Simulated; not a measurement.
# Calculated records

### Simulated STM of 1T-NbTe2, 2 layers, AB

The cell holds 6 atoms: 4 Te and 2 Nb. Cell: a = 3.595 Å, b = 3.595 Å, c = 27.599 Å, α = 90.0°, β = 90.0°, γ = 120.0°. Vacuum lies along c.

| Item | Value |
| --- | --- |
| method | plane-wave DFT, PBE-D3(BJ), built-in PAW; Tersoff-Hamann images (and 1 further level or step) |
| program | unnamed code |
| settings of one run | cutoff 420 eV, 18×18×1 k-mesh, smearing width 0.05 eV, surface 1T-NbTe2, 2 layers, AB, biases (-0.8, -2, -3, 0.8, 2, 3) V, heights (3, 4.5) Å |
| cost | 4 runs, 3.8 min in all on 4 threads of Arm Neoverse V2, shared host (the runs of this entry) |
| notes | The program’s warnings: xc potential rough in thin density. The first relaxation ran with spin and lost its moment, and the later runs have none; other magnetic states were not tried. Spin-orbit coupling is left out, which matters for the bands of elements this heavy. |
| work function | 4.58 eV |
| filled states, sample bias -0.8 V, setpoint the mean density at 3 Å | corrugation 0.40 Å, highest over Te |
| filled states, sample bias -0.8 V, setpoint the mean density at 4.5 Å | corrugation 0.10 Å, highest over Te |
| filled states, sample bias -2 V, setpoint the mean density at 3 Å | corrugation 0.51 Å, highest over Te |
| filled states, sample bias -2 V, setpoint the mean density at 4.5 Å | corrugation 0.14 Å, highest over Te |
| filled states, sample bias -3 V, setpoint the mean density at 3 Å | corrugation 0.55 Å, highest over Te |
| filled states, sample bias -3 V, setpoint the mean density at 4.5 Å | corrugation 0.17 Å, highest over Te |
| empty states, sample bias +0.8 V, setpoint the mean density at 3 Å | corrugation 0.53 Å, highest over Te |
| empty states, sample bias +0.8 V, setpoint the mean density at 4.5 Å | corrugation 0.19 Å, highest over Te |
| empty states, sample bias +2 V, setpoint the mean density at 3 Å | corrugation 0.11 Å, highest over Te |
| empty states, sample bias +2 V, setpoint the mean density at 4.5 Å | corrugation 0.015 Å, highest 2.1 Å off the nearest upper atom (Te) |
| empty states, sample bias +3 V, setpoint the mean density at 3 Å | corrugation 0.12 Å, highest 2.1 Å off the nearest upper atom (Te) |
| empty states, sample bias +3 V, setpoint the mean density at 4.5 Å | corrugation 0.038 Å, highest 2.1 Å off the nearest upper atom (Te) |

The bright spots lie over Te in the filled states and over Te or, by bias and height, over a site between the upper atoms in the empty states, with corrugations from 0.015 to 0.55 Å. Between 3 and 5 Å the density falls as exp(−2κz) with κ from 0.89 to 1.28 Å⁻¹, so the current drops by a factor of 5.9 to 13 per ångström.

[Hosts, paths, dates, database ids (printed as entryN), source tags and the programs' standing remarks are cut or masked in the printed files.]
